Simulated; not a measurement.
Records of electronic-structure calculations.

## Lattice dynamics of NaCl (model cell, started as zinc blende)

The structure is cubic, space group F-43m (No. 216). The conventional cell has a = 6.254 Å, b = 6.254 Å, c = 6.254 Å, α = 90.00°, β = 90.00°, γ = 90.00°. Nearest to Na lie 4 Cl at 2.71 Å. Nearest to Cl lie 4 Na at 2.71 Å. Farther neighbours and most contacts between anions are not listed.

```
Na Cl
1.0
     0.00000    3.12719    3.12719
     3.12719    0.00000    3.12719
     3.12719    3.12719    0.00000
Na Cl
1 1
Direct
  0.00000 0.00000 0.00000
  0.25000 0.25000 0.25000
```

```
method                                                  : DFT PBE, scalar-relativistic, plane waves, PAW; PAW set soft_1
program                                                 : unnamed code
settings of one run                                     : cutoff 420 eV, 8×8×8 k-mesh, 4×4×4 q-mesh, fixed occupations, PAW set soft 1
cost                                                    : 4 runs, 82 s in all on 4 threads of Intel Xeon Platinum 8488C (Sapphire Rapids), shared host (the runs of this entry)
notes                                                   : The structure was built from a prototype and need not be the compound’s stable phase. The program’s warnings: phonon interpolation lacks quadrupole term. The program warns that the interpolation holds no quadrupole term, so branches close to Γ can be off in this crystal. The starting cell was built on a prototype and not taken from a measurement, so the phase need not exist. With the macroscopic field of the longitudinal modes the top of the zone-centre spectrum lies at 250 cm⁻¹, against 185 cm⁻¹ without it. Averaged over orientations, the strongest Raman line at 532 nm and 300 K is at 185 cm⁻¹, among the modes without the field; [rest of the remark cut]
space group after relaxation (within 0.01 Å)            : F-43m
volume per atom                                         : 30.6 Å³
gap on the k-mesh                                       : 4.85 eV
highest optical mode at the zone centre (no LO-TO term) : 185 cm⁻¹
top of the zone-centre spectrum with the field          : 250 cm⁻¹
lowest optical zone-centre mode                         : 185 cm⁻¹
mean high-frequency dielectric constant                 : 2.07
mean static dielectric constant                         : 3.80
largest Born charge (third of the trace)                : 1.01 e
lowest mode on the q mesh (acoustic modes at Γ apart)   : 28.1 cm⁻¹
highest frequency on the path or at a solved wavevector : 250 cm⁻¹
zero-point energy per atom                              : 25.5 meV
heat capacity at 300 K                                  : 23.9 J/(mol atoms K)
vibrational entropy at 300 K                            : 39.6 J/(mol atoms K)
Debye temperature (second moment)                       : 279 K
imaginary modes on the 4×4×4 q mesh                     : none
```

The structure is a minimum as far as tested: no mode is imaginary at the 8 irreducible wavevectors of the 4×4×4 mesh, and the softest away from the acoustic zeros lies at 28 cm⁻¹. Without the field, the optical modes at Γ form one degenerate level at 185 cm⁻¹.

[Logs are printed without paths, hosts, clocks, repeated set-up lines and the standing remarks that a program may print on its own settings, such as how far it seeks lower states.]

[Hosts, paths, dates, database ids (printed as entryN), source tags and the programs' standing remarks are cut or masked in the printed files.]
